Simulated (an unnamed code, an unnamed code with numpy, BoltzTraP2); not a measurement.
# BaCaS2 (invented, CuAu-ordered zincblende type): |S| of electrons against n = N_ionised, fitted and tested on a withheld row

System: BaCaS2 (invented, CuAu-ordered zincblende type), 1 Ca, 1 Ba and 2 S in the cell, space group P-4m2. Cell as run: a = 4.748, b = 4.748, c = 6.547 Å, angles 90.0, 90.0, 90.0°, 4 atoms. From the study “What limits the mobility in BaCaS2 (invented, CuAu-ordered zincblende type)”.

Method: DFT PBE, scalar-relativistic, plane waves, PAW (unnamed code). Settings shared by all rows: cutoff 420 eV. The relaxation-time mobilities include in-scattering, computed again from the inputs after a first pass without it. The continuum model cannot tell whether a carrier traps itself on a few atoms, as holes do in many halides and oxides. Two models stand side by side: the polaron model dresses the carrier and counts polar modes alone, while the relaxation-time model keeps the bare mass and adds acoustic and impurity scattering, so their mobilities need not agree. Hellwarth's formula also reads low where kT is well under the phonon energy, by about 3kT/2ħω. These are closed-form models on parabolic, isotropic bands, good for trends.

Parabolic valleys; elastic rates added, polar scattering with in-scattering (Rode's ladder).

The table, with one value held back:

```csv
n = N_ionised (cm⁻³),|S| of electrons (μV/K)
1.000e15,934
1.000e16,737
1.000e17,?
1.000e18,362
1.000e19,189
1.000e20,63
```

Q: Fit the rows given and predict the |S| of electrons at n = N_ionised = 1.000e17 cm⁻³.

**Law.** For a non-degenerate semiconductor the Seebeck coefficient moves by (k/e) ln 10 = 198 μV/K for each decade of carriers, a straight line in log10 n. Only rows with |S| over 200 μV/K (a picked bound, near the onset of degeneracy) and past any maximum of |S| are used. In symbols, S = c0 + c1 log10 n, with |S| of electrons in μV/K.

**Fit.** Least squares on 3 rows: the means are 16.3333 for log10 n and 677.667 for the value; the sums about the means are Sxx = 4.66667 and Sxy = -887.667. So c1 = Sxy/Sxx = -190.21 and c0 = 677.667 − c1 × 16.3333 = 3784.5.

```csv
n = N_ionised (cm⁻³),log10 n,computed,fit,computed − fit
1.000e15,15,934,931.3,2.7
1.000e16,16,737,741.1,-4.1
1.000e18,18,362,360.7,1.3
```

The slope is -190 μV/K a decade, 96 % of the non-degenerate 198.

**Prediction.** At n = N_ionised = 1.000e17 cm⁻³, log10 n = 17, so the law predicts 550.9 μV/K. The computed value is 545 μV/K, 5.9 below the prediction (1.1 % of it). The row lies between fitted rows, so this is an interpolation.

Measured cost of this study's runs, whether or not they are used above (PBE, BaCaS2, 4 atoms), all on 2 threads of Intel Xeon Platinum 8259CL at 2.50GHz (Skylake/Cascade Lake), shared host:

| program | run | k-mesh | cutoff | dense mesh | runs | wall time |
| --- | --- | --- | --- | --- | --- | --- |
| unnamed code | SCF | 4×4×4 | 420 eV | – | 1 | 6.3 s |
| unnamed code | cell relaxation | 4×4×4 | 420 eV | – | 1 | 16 s |
| unnamed code | cell relaxation | 6×6×4 | 420 eV | – | 2 | 9.4 to 23 s each |
| unnamed code | SCF | 6×6×4 | 420 eV | – | 1 | 8.9 s |
| unnamed code | SCF, dense-mesh levels and bands, from a saved state | 6×6×4 | 420 eV | 12×12×10 | 1 | 24 s |
| unnamed code | SCF and states at listed k-points, from a saved state | 6×6×4 | 420 eV | – | 3 | 5.9 to 32 s each |
| BoltzTraP2 | BoltzTraP2 interpolation and integration | – | – | 12×12×10 | 1 | 5.1 s |
| unnamed code | relaxation of atoms and states at listed k-points | 6×6×4 | 420 eV | – | 6 | 14 to 26 s each |
| unnamed code | DFPT phonons | 6×6×4 | 420 eV | – | 1 | 2 min |

[Launcher and loader lines and one remark on files are left out of these logs.]

[Logs are printed without paths, hosts, clocks, repeated set-up lines and the standing remarks that a program may print on its own settings, such as how far it seeks lower states.]

[Hosts, paths, dates, database ids (printed as entryN), source tags and the programs' standing remarks are cut or masked in the printed files.]
